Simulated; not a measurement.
# I(V) of Cu(110) / 5.25 Å vacuum / Cu(110), part 2 of 2

Aim: the current through Cu(110) / 5.25 Å vacuum / Cu(110) against voltage, with the density solved under bias.

unnamed code; plane-wave DFT, PBE, PAW files; density and current solved under bias between two reservoirs (Landauer), atoms on ideal sites; PAW set soft_1.

So far: The starting structure; The bias sweep.

## (2) The bias sweep (continued)

Electrostatic potential energy in the ca plane at fractional y = 0.000, with atoms of Cu within 0.2 Å of it. With pseudopotentials it is smooth inside the atoms' cores, unlike the true potential.

Ten even steps from '0' (-62 eV) to '9' (15 eV), each cell a mean:
```
73014897300489830048983004898410389999999999
86347998634799863469996446999644699999999999
98789999878999987889998788999887899999999999
99999999999999999999999999999999999999999999
99889999988999998899999889999988999999999999
97558999755899975579997557999755799999999999
84125898411589841158984114898511489999999999
72003897200389730037983003798300379999999999
```
Columns run along c (16.0 Å, from fractional 0.72 to 0.97 of the cell; values clipped at the 3rd and 97th percentile), rows up along a (2.6 Å). Atoms in or near the plane, at fractional coordinates: Cu at (0.74, 0.00), Cu at (0.78, 0.00), Cu at (0.81, 0.00), Cu at (0.85, 0.00), Cu at (0.89, 0.00).

Valence density in the ca plane at fractional y = 0.000, with atoms of Cu within 0.2 Å of it. It is the smooth field of the valence electrons, not physical close to the nuclei.

Ten steps, logarithmic in the rise over the least value, from '0' (0 e/Å³) to '9' (52 e/Å³), each cell a mean:
```
15884101588410158841014885101488510000000000
13542001354200125421012552101245200000000000
01111000111100011110001111000111100000000000
00000000000000000000000000000000000000000000
00110000011000001100000110000011000000000000
02331000233100013310001331000133100000000000
14773101477310147741014774101477410000000000
26995102699410259951015995101599510000000000
```
Columns run along c (16.0 Å, from fractional 0.72 to 0.97 of the cell), rows up along a (2.6 Å). Atoms in or near the plane, at fractional coordinates: Cu at (0.74, 0.00), Cu at (0.78, 0.00), Cu at (0.81, 0.00), Cu at (0.85, 0.00), Cu at (0.89, 0.00).

The biased cycles converged, and the potential of a lead differs from one period to the next by at most 53 meV, more than the few hundredths of an eV wanted.

By hand: at 2 V the transmission averages 0.0300 per spin between −V/2 and V/2, so I ≈ G0 T V = 7.748×10⁻⁵ S × 0.0300 × 2 V = 4.6e-6 A, against 4.6e-6 A from the program's sum.

## (3) Differences of the sweep

This step: plane-wave DFT, PBE, PAW files; density and current solved under bias between two reservoirs (Landauer), differences of the sweep; PAW set soft_1.

The dI/dV by differences by bias:

```csv
bias (V),dI/dV by differences (G0 a cell)
0.150,0.0276
0.450,0.0296
0.800,0.0293
1.250,0.0299
1.750,0.0323
```

## (4) The same junction, with changed settings

The same run once more with an input made wrong on purpose.

This step: plane-wave DFT, PBE, PAW files; density and current solved under bias between two reservoirs (Landauer), atoms on ideal sites; changed: scf.occupations = null.

Input file input.yaml:

```yaml
crystal:
  lattice:
    - [2.5561627297, 0.0, 0.0]
    - [0.0, 3.61496, 0.0]
    - [0.0, 0.0, 65.2609291349]
  atoms:
    - { symbol: Cu, position: [0.0, 0.0, 0.1072617275] }
    - { symbol: Cu, position: [0.5, 0.5, 0.1268459011] }
    - { symbol: Cu, position: [0.0, 0.0, 0.1464300747] }
    - { symbol: Cu, position: [0.5, 0.5, 0.1660142483] }
    - { symbol: Cu, position: [0.0, 0.0, 0.1855984219] }
    - { symbol: Cu, position: [0.5, 0.5, 0.2051825955] }
    - { symbol: Cu, position: [0.0, 0.0, 0.2247667691] }
    - { symbol: Cu, position: [0.5, 0.5, 0.2443509427] }
    - { symbol: Cu, position: [0.0, 0.0, 0.2639351163] }
    - { symbol: Cu, position: [0.5, 0.5, 0.2835192899] }
    - { symbol: Cu, position: [0.0, 0.0, 0.3031034634] }
    - { symbol: Cu, position: [0.5, 0.5, 0.322687637] }
    - { symbol: Cu, position: [0.0, 0.0, 0.3422718106] }
    - { symbol: Cu, position: [0.5, 0.5, 0.3618559842] }
    - { symbol: Cu, position: [0.0, 0.0, 0.3814401578] }
    - { symbol: Cu, position: [0.5, 0.5, 0.4010243314] }
    - { symbol: Cu, position: [0.0, 0.0, 0.420608505] }
    - { symbol: Cu, position: [0.5, 0.5, 0.4401926786] }
    - { symbol: Cu, position: [0.0, 0.0, 0.4597768522] }
    - { symbol: Cu, position: [0.0, 0.0, 0.5402231478] }
    - { symbol: Cu, position: [0.5, 0.5, 0.5598073214] }
    - { symbol: Cu, position: [0.0, 0.0, 0.579391495] }
    - { symbol: Cu, position: [0.5, 0.5, 0.5989756686] }
    - { symbol: Cu, position: [0.0, 0.0, 0.6185598422] }
    - { symbol: Cu, position: [0.5, 0.5, 0.6381440158] }
    - { symbol: Cu, position: [0.0, 0.0, 0.6577281894] }
    - { symbol: Cu, position: [0.5, 0.5, 0.677312363] }
    - { symbol: Cu, position: [0.0, 0.0, 0.6968965366] }
    - { symbol: Cu, position: [0.5, 0.5, 0.7164807101] }
    - { symbol: Cu, position: [0.0, 0.0, 0.7360648837] }
    - { symbol: Cu, position: [0.5, 0.5, 0.7556490573] }
    - { symbol: Cu, position: [0.0, 0.0, 0.7752332309] }
    - { symbol: Cu, position: [0.5, 0.5, 0.7948174045] }
    - { symbol: Cu, position: [0.0, 0.0, 0.8144015781] }
    - { symbol: Cu, position: [0.5, 0.5, 0.8339857517] }
    - { symbol: Cu, position: [0.0, 0.0, 0.8535699253] }
    - { symbol: Cu, position: [0.5, 0.5, 0.8731540989] }
    - { symbol: Cu, position: [0.0, 0.0, 0.8927382725] }
kpoints:
  mp_grid: { grid: [8, 5, 1] }
hamiltonian:
  xc: pbe
  pseudopotentials: { kind: paw, paw: { folder: soft_1 } }
scf:
  max_iter: 80
output:
  current_voltage:
    leads: [[8, 10], [27, 29]]
    bias: [0.3, 0.6, 1.0, 1.5, 2.0]
    kmesh: [16, 12]
    de: 0.036
    electrode_ends: [18, 19]
  write_potential: true
  write_density: true
  volumetric_format: npy
```

Started as:

```
> dft run input.yaml --threads 4 --pin off --max-ram 15360MiB --backend cpu --events-out ev --progress --plain --runs-dir out
```

Numbers of over 12 decimals in the logs are rounded to 6 here.

The program printed:

```text
Error: YAML parse error: `scf.occupations.method` is required: fixed only where the cell keeps a band gap throughout the run, explicit beside scf.occupations.values (under evaluate: without them), else a smearing such as fermi_dirac (scf.occupations.width is optional; its entry in the input reference gives the default)
```

Elapsed: 0.02 s, on 4 threads of Arm Neoverse V2, shared host; peak memory 0.023 GiB.

The program refused the input before any cycle.

The program's message: “Error: YAML parse error: `scf.occupations.method` is required: fixed only where the cell keeps a band gap throughout the run, explicit beside scf.occupations.values (under evaluate: without them), els …”

The change that led to it: scf.occupations = null.

## (5) Results

| Quantity | Value |
| --- | --- |
| conductance at 0 V | 2.4e13 S/m² |
| current density at 0.3 V | 6.94e12 A/m² |
| current density at 0.6 V | 1.44e13 A/m² |
| current density at 1 V | 2.42e13 A/m² |
| current density at 1.5 V | 3.68e13 A/m² |
| current density at 2 V | 5.03e13 A/m² |
| voltage drop at 2 V | 1.97 V |

**Reading.** The junction passes 5.0e13 A/m² at 2 V and has a conductance of 2.4e13 S/m² at 0 V. With 0.029 G0 per surface cell the junction is in the tunnelling regime. 98.3 % of the bias falls between the cuts in the two leads at 2 V, the rest at the reservoirs. I/V changes by a factor of 1.1 from 0.3 to 2 V: the curve is close to ohmic. At such a bias the atoms are still frozen at their places and the functional is that of the ground state; both are approximations. The leads' potential fails to repeat by up to 53 meV, more than the few hundredths of an eV wanted. On every other k-point the current differs by up to 3.8 % (at 0.6 V), a sign, though no proof, that the mesh serves.

[Logs are printed without paths, hosts, clocks, repeated set-up lines and the standing remarks that a program may print on its own settings, such as how far it seeks lower states.]

[Hosts, paths, dates, database ids (printed as entryN), source tags and the programs' standing remarks are cut or masked in the printed files.]
